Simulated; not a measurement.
# P (honeycomb bilayer): band edges against the vacuum level

How far do hybrids and GW move each band edge of P (honeycomb bilayer) on an absolute scale?

Method: density functionals and G0W0, plane waves, PAW, Coulomb interaction cut off across the vacuum.

### 1. The structure

The cell holds 4 atoms: 4 P. Its edges and angles: a = 3.255 Å, b = 3.255 Å, c = 34.400 Å, α = 90.0°, β = 90.0°, γ = 120.0°. Regions: layer 1 (P-hc), 2 atoms (2 P); layer 2 (P-hc), 2 atoms (2 P). Vacuum lies along c.

The structure was relaxed with PBE-D3(BJ). In the band run's own cell and settings the largest force is 0.11 eV/Å. The runs that relaxed it are not among those shown. The Coulomb interaction is cut off across the vacuum.

### 2. PBE, 6×6×1 mesh

Levels along a band path, at the cheap level, show where the edges lie and whether the meshes to come will hold them.

This step: DFT, PBE, plane waves, PAW; PAW set soft_1.

Input file input.yaml:

```yaml
crystal:
  lattice:
    - [3.2551426215, 0.0, 0.0]
    - [-1.6275713108, 2.8190362032, 0.0]
    - [0.0, 0.0, 34.4]
  atoms:
    - { symbol: P, position: [0.3333333333, 0.6666666667, 0.4546438761] }
    - { symbol: P, position: [0.6666666667, 0.3333333333, 0.4184564772] }
    - { symbol: P, position: [0.3333333333, 0.6666666667, 0.5815435228] }
    - { symbol: P, position: [0.6666666667, 0.3333333333, 0.5453561239] }
  periodic: [true, true, false]
kpoints:
  mp_grid: { grid: [6, 6, 1] }
  band_path:
    path:
      - [0, 0, 0]
      - [0.5, 0, 0]
      - [0.3333333333333, 0.3333333333333, 0]
      - [0, 0, 0]
    npoints: 10
hamiltonian:
  xc: pbe
  pseudopotentials: { kind: paw, paw: { folder: soft_1 } }
scf:
  occupations: { method: fermi_dirac, width: 0.02 }
  n_extra_bands: 5
output:
  eigenvalues: true
  forces: true
  stress: true
  write_density: true
  write_potential: true
  elf: true
  volumetric_format: npy
```

Command:

```console
> dft run input.yaml --threads 3 --pin off --max-ram 92160MiB --backend cuda --events-out ev --progress --plain --runs-dir out --devices 1 --max-vram 13GiB
```

Numbers of over 12 decimals in the logs are rounded to 6 here.

The log of the run:

```text
scf.n_extra_bands = 5 over 10 filled bands (N_el = 20.0): the run solves 15 bands
GPUs: using 1 of 1 available (devices: 1).
Engine: dft, x86_64-unknown-linux-gnu
Pseudopotentials: kind: paw
Pseudopotential: P, paw, valence charge 5, recommended cutoff 420 eV (normal), soft_1/P.paw
Functional definition: PBE
  parameter kappa = 0.804
  parameter beta = 0.066725
  exchange = pbe_x(kappa = kappa, mu = beta*pi^2/3)
  correlation = pbe_c(beta = beta)
device memory: the entry about to start is reckoned to put 2.9 GiB on a device that reports 62.8 GiB free (of which the cap on the GPU budget leaves the run 13.0 GiB)
GPU FFT provider: cuFFT
GPU libraries: cuBLAS 13.8.2, cuFFT 12.4.0, cuSOLVER 12.3.4
Crystal: 4 atoms, lattice volume = 315.667 Å³
Basis set: ecut = 420 eV, 6283 PW (Γ), exchange–correlation on 48×48×480 points (8 copies of the dense FFT grid, shifted against one another)
Bands: 15, of which v1, the nominal top of the filled ones, is band 10 counted from 1 (9 counted from 0)
Symmetry: 12 space group operations
Space group: P-3m1 (ITA 164), of the structure as read, at distance tolerance 6.8e-5 Å
k-points: 7 of 36
Non-local potential: P, projectors of the file, l = 0: 2, l = 1: 2, l = 2: 1
PAW form: soft (Blöchl's): semilocal exchange-correlation on the pseudo side does not see the compensation charge
PAW one-centre angular grid: P, 110 points (default); XC on 64 Gauss nodes
Initial density: superposition of atomic densities (neutral atoms: chi_scale 0, normalization atom)
Initial wavefunctions: pseudopotential atomic-orbital guess
GPU buffer pool allocated for 138240 grid points (all kernels)
GPU transforms: local potential and band sums: pruned to the plane-wave sphere, on 24×24×240
Functional: x = pbe(κ = 0.804, μ = 0.219515), c = pbe(β = 0.066725)
SCF iter   1: F=—  HF=-3022.733799 eV  |F-HF|=—  |Δ(HF+E_count)|=         —  Δρ=1.92e-2  dr2=8.74e-1  ethr=3.10e-3  ⟨swp⟩=16.6  Hψ=1358  notcnv=0
preconditioner: auto → Resta (q_TF=auto, 1.723 Å⁻¹)  ε∞=2.0  [insulator: Δε(μ)=1.063 eV  Ē_g=9.258 eV  σ=0.020 eV  W_gap=1.00  n_scr=18 (ndim 8)  ℏωp=9.3 eV  f_vac=0.701  D(μ)=0.00/eV (n_scr^D=0)  ε∞_Penn≈2.0  vacuum switching on, ρ_ref=6.2e-3 e/Å³]
SCF iter   2: F=—  HF=-3022.563378 eV  |F-HF|=—  |Δ(HF+E_count)|=   1.70e-1  Δρ=9.90e-3  dr2=2.26e-1  ethr=3.10e-3  ⟨swp⟩=1.3  Hψ=164  notcnv=0
SCF iter   3: F=—  HF=-3022.537802 eV  |F-HF|=—  |Δ(HF+E_count)|=   2.56e-2  Δρ=2.05e-3  dr2=8.18e-2  ethr=1.13e-3  ⟨swp⟩=4.0  Hψ=248  notcnv=0  defer=4
SCF iter   4: F=—  HF=-3022.526598 eV  |F-HF|=—  |Δ(HF+E_count)|=   1.12e-2  Δρ=9.64e-4  dr2=3.79e-3  ethr=4.09e-4  ⟨swp⟩=3.3  Hψ=211  notcnv=0  defer=4
SCF iter   5: F=—  HF=-3022.528566 eV  |F-HF|=—  |Δ(HF+E_count)|=   1.97e-3  Δρ=1.14e-3  dr2=6.74e-3  ethr=1.90e-5  ⟨swp⟩=4.3  Hψ=335  notcnv=0  defer=4
SCF iter   6: F=—  HF=-3022.525937 eV  |F-HF|=—  |Δ(HF+E_count)|=   2.63e-3  Δρ=9.96e-5  dr2=5.92e-5  ethr=1.90e-5  ⟨swp⟩=2.7  Hψ=203  notcnv=0  defer=4
SCF iter   7: F=—  HF=-3022.525950 eV  |F-HF|=—  |Δ(HF+E_count)|=   1.22e-5  Δρ=1.87e-5  dr2=1.59e-6  ethr=2.96e-7  ⟨swp⟩=4.0  Hψ=286  notcnv=0  defer=4
SCF iter   8: F=-3022.525950 eV  HF=-3022.525950 eV  |F-HF|=3.88e-9  |Δ(HF+E_count)|=   1.01e-7  Δρ=3.41e-6  dr2=4.78e-8  ethr=5.00e-10  ⟨swp⟩=21.7  Hψ=1438  notcnv=0
SCF 1 converged in 8 iterations: F = -3022.525950 eV  dr2 = 4.78e-8
[...]
device memory: the entry about to start is reckoned to put 1.6 GiB on a device that reports 58.4 GiB free (of which the cap on the GPU budget leaves the run 13.0 GiB)
NSCF: frozen V_eff on 31 k-points, pencils in batches of 32, up to order 68
SCF converged after 8 iterations
Free energy (F): -3022.525950 eV
Harris-Foulkes:  -3022.525950 eV  (|F-HF|=3.88e-9)
Internal energy: -3022.525950 eV  (E = F + TS)
E sigma→0 (E₀):  -3022.525950 eV
Fermi energy:    -5.012939 eV
--- Per-component energies (eV) ---
  E_band       = -228.515075
  E_kinetic    = 272.279881
  E_local      = -23591.129446  (includes V_loc(G=0)·N_el)
  E_nonlocal   = 130.804848
  E_hartree    = 11616.077674
  E_xc         = -289.886198
  E_vxc        = -241.750547  (∫ρ·V_xc dr)
  E_paw        = -2232.692394  (= ΣΔE_a)
  E_vpaw       = -30.873344  (= ΣTr[D̂ρ^β])
  E_aug_tail   = -0.000001  (compensation charges beyond the density's cutoff)
  E_ewald      = 11072.019687
  E_smearing   = -0.000000  (= −TS)
  E_closure    = 0.000000  (closes the sum)
  Σ components = -3022.525950   (vs F -3022.525950, Δ=0.00e0)
--- Forces (eV/Å), atoms counted from 1 ---
  atom   1  P      0.00000000     0.00000000    -0.10923139
  atom   2  P     -0.00000000     0.00000000    -0.04941221
  atom   3  P      0.00000000    -0.00000000     0.04941221
  atom   4  P     -0.00000000    -0.00000000     0.10923139
  max |Σ_I F_I| component: 5.55e-17 eV/Å
--- 2D stress c σ (N/m, compression-positive) ---
        2.223968       0.000000       0.000000
        0.000000       2.223968       0.000000
        0.000000       0.000000       0.000000
  P = ½ c Tr σ = 2.2240 N/m
--- Band table (eV; the first three rows and the last of 7) ---
  k-point 0: bands = [... 6 lower, -6.2621, -6.2073, -6.2073, -5.5836, -2.2235, -2.2235, -2.2071, -2.1993, ... 1 higher]
  k-point 1: bands = [... 6 lower, -7.0752, -7.0625, -7.0102, -5.4874, -3.2511, -3.1276, -1.3066 (-1.3066°), -1.1805, ... 1 higher]
  k-point 2: bands = [... 6 lower, -8.0960, -8.0240, -6.6446, -6.4064, -4.4635, -3.8930, -2.2334, -1.7274, ... 1 higher]
  k-point 6: bands = [... 6 lower, -8.3187, -8.3187, -7.6417, -7.6417, -4.5600, -3.6563, -1.2952, -1.2952, ... 1 higher]
  ° read free of the cell's end (the report's vacuum.weakly_bound_levels)
```

It took 9.9 s on 1 × NVIDIA H100 80GB HBM3 (shared by 6 runs) with 3 threads of AMD EPYC 7R13 (Zen 3), shared host; peak memory 0.97 GiB.

Numbers from this step:

* filled bands: 10
* gap: 0.9186 eV
* valence top at: k = (0.100, 0.100, 0.000)
* conduction bottom at: K
* least direct gap: 1.701 eV
* cell height: 34.4 Å
* thickness between outer atoms: 5.610 Å
* ionisation potential (top face): 5.479 eV
* electron affinity (top face): 4.560 eV

The gap is indirect, with the least direct gap 0.78 eV higher.

The planar mean of the electrostatic potential energy oscillates, so the rows of the table below give means over windows of 1 Å about each position, cut where the curve ends. Its maxima inside the range that stand out by 2 % of the span (Å: eV): -2.1: -15.2, 0.0: -1.11, 2.1: -15.2. Its minima: -2.7: -16.3, -1.7: -16.3, 1.7: -16.3, 2.7: -16.3.

Planar mean of the electrostatic potential energy against height above the sheet's middle; means over each step:

| height above the sheet's middle (Å) | planar mean of the electrostatic potential energy (eV) |
| --- | --- |
| -7 | -6.3e-4 |
| -6 | -0.00907 |
| -5 | -0.139 |
| -4 | -2.30 |
| -3 | -13.6 |
| -2 | -15.7 |
| -1 | -9.29 |
| 0 | -1.60 |
| 1 | -9.29 |
| 2 | -15.7 |
| 3 | -13.6 |
| 4 | -2.30 |
| 5 | -0.139 |
| 6 | -0.00907 |
| 7 | -6.3e-4 |

### 3. HSE06, 6×6×1 mesh

HSE06 mixes in a quarter of exact exchange at short range. Exchange couples all pairs of k points, which makes a full band path dear, so levels are read on the mesh and at chosen points.

This step: DFT, HSE06, plane waves, PAW; PAW set soft_1.

Changes to input.yaml since step 2:

```diff
@@ -15,12 +15,13 @@
     path:
-      - [0, 0, 0]
-      - [0.5, 0, 0]
-      - [0.3333333333333, 0.3333333333333, 0]
-      - [0, 0, 0]
-    npoints: 10
+      - [0.0, 0.0, 0.0]
+      - [0.5, 0.0, 0.0]
+      - [0.3333333333, 0.3333333333, 0.0]
+      - [0.1, 0.1, 0.0]
+      - [0.25, 0.0, 0.0]
+    npoints: 1
 hamiltonian:
-  xc: pbe
+  xc: hse06
   pseudopotentials: { kind: paw, paw: { folder: soft_1 } }
 scf:
-  occupations: { method: fermi_dirac, width: 0.02 }
+  occupations: { method: fixed }
   n_extra_bands: 5
@@ -28,4 +29,2 @@
   eigenvalues: true
-  forces: true
-  stress: true
   write_density: true
```

The log of the run:

```text
[...]
GPUs: using 1 of 1 available (devices: 1).
[...]
davidson cushion auto → on  (no smearing: the cushion is to keep the highest requested band from converging to the state above it; pin scf.eigensolver.cushion to override)
[...]
GPU FFT provider: cuFFT
GPU libraries: cuBLAS 13.8.2, cuFFT 12.4.0, cuSOLVER 12.3.4
Crystal: 4 atoms, lattice volume = 315.667 Å³
Basis set: ecut = 420 eV, 6283 PW (Γ)
Bands: 15, of which v1, the nominal top of the filled ones, is band 10 counted from 1 (9 counted from 0)
[... 1 set-up line left out ...]
[...]
k-points: 7 of 36
[...]
GPU buffer pool allocated for 138240 grid points (all kernels)
[...]
iter 1 solved again at ethr=4.45e-3 eV; its pass at ethr=1.00e-1 eV (dr2=8.90e-1 eV) is discarded
[...]
hybrid SCF converged: 2 outer / 8 inner (+6 warm-up), last move |dexx| = 1.62e-7 eV, tail = 8.21e-8 eV
Stability not checked: this state was not tested for a lower state beside it, because the functional holds exact exchange (a hybrid, or Hartree-Fock), whose exchange loop this test does not read (fock_operator; see scf.lower_state_search)
Free energy (F): -3024.307117 eV
Frozen-core exchange: fock
[...]
Internal energy: -3024.307117 eV  (E = F + TS)
E sigma→0 (E₀):  -3024.307117 eV
Fermi energy:    -5.966963 eV
[...]
--- Band table (eV; the first three rows and the last of 7) ---
  k-point 0: bands = [... 6 lower, -6.7665, -6.7065, -6.7065, -6.0636, -1.7600, -1.7600, -1.7342, -1.7342, ... 1 higher]
  k-point 1: bands = [... 6 lower, -7.7045, -7.6433, -7.5730, -5.9670, -2.8945, -2.7599, -0.7549, -0.6117, ... 1 higher]
  k-point 2: bands = [... 6 lower, -8.7751, -8.6971, -7.2547, -6.9300, -4.2191, -3.6226, -1.8650, -1.3566, ... 1 higher]
  k-point 6: bands = [... 6 lower, -9.0786, -9.0786, -8.3374, -8.3374, -4.3739, -3.3690, -0.8554, -0.8554, ... 1 higher]
  the weakly bound empty levels are not read free of the cell's end (exact_exchange)
```

It took 15 s on 1 × NVIDIA H100 80GB HBM3 (shared by 6 runs) with 3 threads; peak memory 1.3 GiB.

This step gave:

- gap: 1.584 eV
- valence top at: k = (0.100, 0.100, 0.000)
- conduction bottom at: K
- least direct gap: 2.481 eV
- cell height: 34.4 Å
- thickness between outer atoms: 5.610 Å
- ionisation potential (top face): 5.958 eV
- electron affinity (top face): 4.374 eV
- exact-exchange fraction: 0.25

The gap stands +0.67 eV against PBE.

### 4. G0W0@PBE, 219 bands, 6×6×1 mesh

Now the one-shot GW correction: screening in the RPA, then the self-energy of the levels asked for. This step takes PAW set soft_1 files.

This step: G0W0 on PBE, plane waves, PAW; PAW set soft_1.

Input file input.yaml:

```yaml
crystal:
  lattice:
    - [3.2551426215, 0.0, 0.0]
    - [-1.6275713108, 2.8190362032, 0.0]
    - [0.0, 0.0, 34.4]
  atoms:
    - { symbol: P, position: [0.3333333333, 0.6666666667, 0.4546438761] }
    - { symbol: P, position: [0.6666666667, 0.3333333333, 0.4184564772] }
    - { symbol: P, position: [0.3333333333, 0.6666666667, 0.5815435228] }
    - { symbol: P, position: [0.6666666667, 0.3333333333, 0.5453561239] }
  periodic: [true, true, false]
kpoints:
  mp_grid: { grid: [6, 6, 1] }
hamiltonian:
  xc: pbe
  pseudopotentials: { kind: paw, paw: { folder: soft_1 } }
scf:
  occupations: { method: fixed }
gw:
  n_empty_bands: 209
  ecut_chi: 44
  qp_bands: [v2, c2]
  qp_kpoints: band_edges
  screening: { model: contour_deformation }
```

The log of the run:

```text
GPUs: using 1 of 1 available (devices: 1).
[...]
GPU FFT provider: cuFFT
GPU libraries: cuBLAS 13.8.2, cuFFT 12.4.0, cuSOLVER 12.3.4
Crystal: 4 atoms, lattice volume = 315.667 Å³
Basis set: ecut = 420 eV, 6283 PW (Γ)
Bands: 14, of which v1, the nominal top of the filled ones, is band 10 counted from 1 (9 counted from 0)
[... 1 set-up line left out ...]
[...]
k-points: 7 of 36
[...]
1    12     -3.1274    -8.6038    -3.8438   -13.2610  0.7447    -2.2996    -2.3140  root
[...]
6     9     -7.6415   -16.3251     2.3899   -13.7161  0.7071    -7.8613    -7.8605  root
     6    10     -7.6415   -16.3251     2.3899   -13.7161  0.7071    -7.8613    -7.8605  root
     6    11     -4.5597    -7.1139    -3.2303   -10.8660  0.7585    -4.0332    -4.0379  root
     6    12     -3.6560    -7.3741    -3.5937   -11.6026  0.7459    -3.0108    -3.0212  root
[key lines of the parts left out:]
SCF converged after 9 iterations
Free energy (F): -3022.526037 eV
Fermi energy:    -5.487250 eV
```

Elapsed: 15 s, on 1 × NVIDIA H100 80GB HBM3 (shared by 6 runs) with 3 threads; peak memory 1.2 GiB; 12 s of CPU time.

This step gave:

```
bands summed                                 : 219
plane waves in the screening matrix          : 211
G0W0 gap on the mesh                         : 1.683 eV
k of the valence top                         : 0, 0.1667, 0
k of the conduction bottom                   : 0.3333, 0.3333, 0
starting gap on the mesh                     : 0.9275 eV
least direct G0W0 gap on the computed points : 2.789 eV
```

The gap on the mesh goes from 0.93 eV to 1.68 eV, a correction of +0.76 eV. Between the two edge states, bare exchange in place of the xc potential would open the gap by 5.54 eV, and correlation takes back 4.78 eV.

### 5. G0W0@PBE, 522 bands, 6×6×1 mesh

Another rung: the empty bands reach about as high as the screening cutoff, so the two stay in balance.

Changes to input.yaml since step 4:

```diff
@@ -18,5 +18,6 @@
   occupations: { method: fixed }
+  convergence: { dr2_threshold: 1.0e-10 }
 gw:
-  n_empty_bands: 209
-  ecut_chi: 44
+  n_empty_bands: 512
+  ecut_chi: 80.0
   qp_bands: [v2, c2]
```

The log of the run:

```text
GPUs: using 1 of 1 available (devices: 1).
[...]
GPU FFT provider: cuFFT
GPU libraries: cuBLAS 13.8.2, cuFFT 12.4.0, cuSOLVER 12.3.4
Crystal: 4 atoms, lattice volume = 315.667 Å³
Basis set: ecut = 420 eV, 6283 PW (Γ)
Bands: 14, of which v1, the nominal top of the filled ones, is band 10 counted from 1 (9 counted from 0)
[... 1 set-up line left out ...]
[...]
k-points: 7 of 36
[...]
1    12     -3.1274    -8.6038    -4.0968   -13.2610  0.7399    -2.5610    -2.5669  root
[...]
6     9     -7.6415   -16.3251     2.1027   -13.7161  0.7006    -8.1507    -8.1477  root
     6    10     -7.6415   -16.3251     2.1027   -13.7161  0.7006    -8.1507    -8.1477  root
     6    11     -4.5597    -7.1139    -3.3942   -10.8660  0.7552    -4.1997    -4.2018  root
     6    12     -3.6560    -7.3741    -3.7838   -11.6026  0.7422    -3.2063    -3.2113  root
[key lines of the parts left out:]
SCF converged after 10 iterations
Free energy (F): -3022.526037 eV
Fermi energy:    -5.487241 eV
```

Run time: 20 s. Hardware: 1 × NVIDIA H100 80GB HBM3 (shared by 6 runs) with 3 threads; peak memory 1.8 GiB.

Numbers from this step:

| Property | Result |
| --- | --- |
| bands summed | 522 |
| plane waves in the screening matrix | 537 |
| G0W0 gap on the mesh | 1.814 eV |
| k of the valence top | 0, 0.1667, 0 |
| k of the conduction bottom | 0.3333, 0.3333, 0 |
| starting gap on the mesh | 0.9275 eV |
| least direct G0W0 gap on the computed points | 2.868 eV |

Against the run with 6×6×1 mesh, 209 empty bands, screening to 44 eV, PAW set soft_1 files, the gap moves by +0.13 eV.

### 6. Edges on one scale

Energies in eV below the vacuum level of the top face. Times are wall times on 1 × NVIDIA H100 80GB HBM3 (shared by 6 runs) with 3 threads of AMD EPYC 7R13 (Zen 3), shared host, good to a factor of about two.

| level | mesh | ionisation potential | electron affinity | difference | time |
| --- | --- | --- | --- | --- | --- |
| PBE | 6×6×1 | 5.48 | 4.56 | 0.92 | 9.9 s |
| HSE06 | 6×6×1 | 5.96 | 4.37 | 1.58 | 15 s |
| G0W0@PBE, 219 bands | 6×6×1 | 5.72 | 4.04 | 1.68 | 15 s |
| G0W0@PBE, 522 bands | 6×6×1 | 6.02 | 4.20 | 1.81 | 20 s |

### 7. Summary of results

```yaml
pbe: IP 5.48 eV, EA 4.56 eV
hse06: IP 5.96 eV, EA 4.37 eV
g0w0_pbe_522_bands_short_of_the_band_limit: IP 6.02 eV, EA 4.20 eV
estimated_g0w0_limit: IP 6.23 eV, EA 4.32 eV
known_limits: not at the basis limit; coarse mesh for a sheet
```

What this shows: From 219 to 522 bands the ionisation potential grows by +0.29 eV while the gap changes by +0.13 eV. A line in one over the bands estimates limits of 6.23 eV and 4.32 eV. Against PBE, G0W0 at that limit moves the valence edge by −0.75 eV and the conduction edge by +0.24 eV. Absolute G0W0 levels, the valence edge above all, usually converge more slowly with bands than the gap, and all values hold for this one mesh. The mesh in the plane is coarse for a sheet; gap and any exciton binding can still move on denser ones.

[Paths, hosts, dates, memory and timing lines, banners, echoed tables and standing remarks are left out of the program output.]

[Logs are printed without paths, hosts, clocks, repeated set-up lines and the standing remarks that a program may print on its own settings, such as how far it seeks lower states.]

[Runs of the session that timed out or met a known fault of the program may be left out.]

[Cells called generated may have been cut or substituted from an entry of the Crystallography Open Database or the Materials Project.]

[Hosts, paths, dates, database ids (printed as entryN), source tags and the programs' standing remarks are cut or masked in the printed files.]
